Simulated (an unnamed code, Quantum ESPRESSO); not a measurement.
## NbN (rock salt): bulk modulus from a few volumes

How stiff is rock salt NbN under hydrostatic load? Each row relaxes cell and atoms at a set pressure. The symmetry of the cell is held, so distortions that would lower it, which this phase may prefer, aren't tested. The phase is followed to these pressures whether or not it stays the stable one.

Calculated with Quantum ESPRESSO 7.5, PBEsol, GBRV 1.5 ultrasoft potentials, cutoff 680 eV, Fermi–Dirac smearing 0.05 eV, k-mesh 17×17×17, no spin polarisation, no spin-orbit coupling.

Reference cell, relaxed at zero pressure with PBEsol (Fm-3m): a = 3.0954 Å, b = 3.0954 Å, c = 3.0954 Å, α = 60.00°, β = 60.00°, γ = 60.00°.

```csv
atom,x,y,z
Nb,0.0000,0.0000,0.0000
N,0.5000,0.5000,0.5000
```

| V (Å³/atom) | V/V0 | P (GPa) | E − E0 (meV/atom) |
| --- | --- | --- | --- |
| 10.6153 | 1.0124 | −3.991 | 1.4 |
| 10.3356 | 0.9857 | 4.986 | 2.6 |
| 10.1963 | 0.9724 | 9.961 | 9.4 |
| 10.0656 | 0.9599 | 14.966 | 19.8 |
| 9.7202 | 0.9270 | 29.926 | 68.5 |

V0 = 10.4857 Å³ an atom, where the residual pressure P0 is −0.005 GPa. **Question.** Fit the Birch–Murnaghan law and give the pressure and the energy at V = 9.9438 Å³ an atom, a row left out above.

With the Eulerian strain f = ½[(V0/V)^(2/3) − 1] and F = (P − P0)/[3f(1 + 2f)^(5/2)], the third-order law is the line F = B0 + (3/2) B0 (B′ − 4) f.

| f | F (GPa) |
| --- | --- |
| 0.02592 | 339.25 |
| 0.01382 | 337.38 |
| 0.00942 | 336.70 |
| 0.00483 | 336.32 |
| −0.00408 | 332.56 |

A straight line through the 5 rows: the means are 0.009982 for f and 336.44 for F, Σ(Δx)² = 0.0004933 and ΣΔxΔy = 0.1034, so the slope is 0.1034/0.0004933 = 209.64 and the intercept 336.44 − (209.64)(0.009982) = 334.35.

Hence B0 = 334.3 GPa and B′ = 4 + (209.6)/(1.5 × 334.3) = 4.42. For the withheld volume f = 0.01800, F = 338.12 GPa and P = 19.95 GPa. The run itself gives 19.94 GPa, so the estimate misses by 0.01 GPa; the fitted rows themselves lie up to 0.05 GPa off the law.

Integrating the same law gives E − E0 = (9/2) B0 V0 f²[1 + (B′ − 4) f] + P0(V0 − V), with 1 GPa Å³ = 6.2415 meV: 32.1 meV an atom. The run itself gives 33.3 meV, so the estimate misses by 1.2 meV; the fitted rows themselves lie up to 1.6 meV off the law.

The same fit over all rows at other levels or in other programs gives B0 = 334 GPa with PBEsol (unnamed code).

Measured cost of this study's runs, whether or not they are used above (cell relaxation, PBEsol, NbN, 2 atoms, k-mesh 17×17×17), on shared hosts:

| program | cutoff | hardware | runs | wall time |
| --- | --- | --- | --- | --- |
| unnamed code | 600 eV | 4 threads of Arm Neoverse V1 | 8 | 3.3 to 7.4 s each |

[Logs are printed without paths, hosts, clocks, repeated set-up lines and the standing remarks that a program may print on its own settings, such as how far it seeks lower states.]
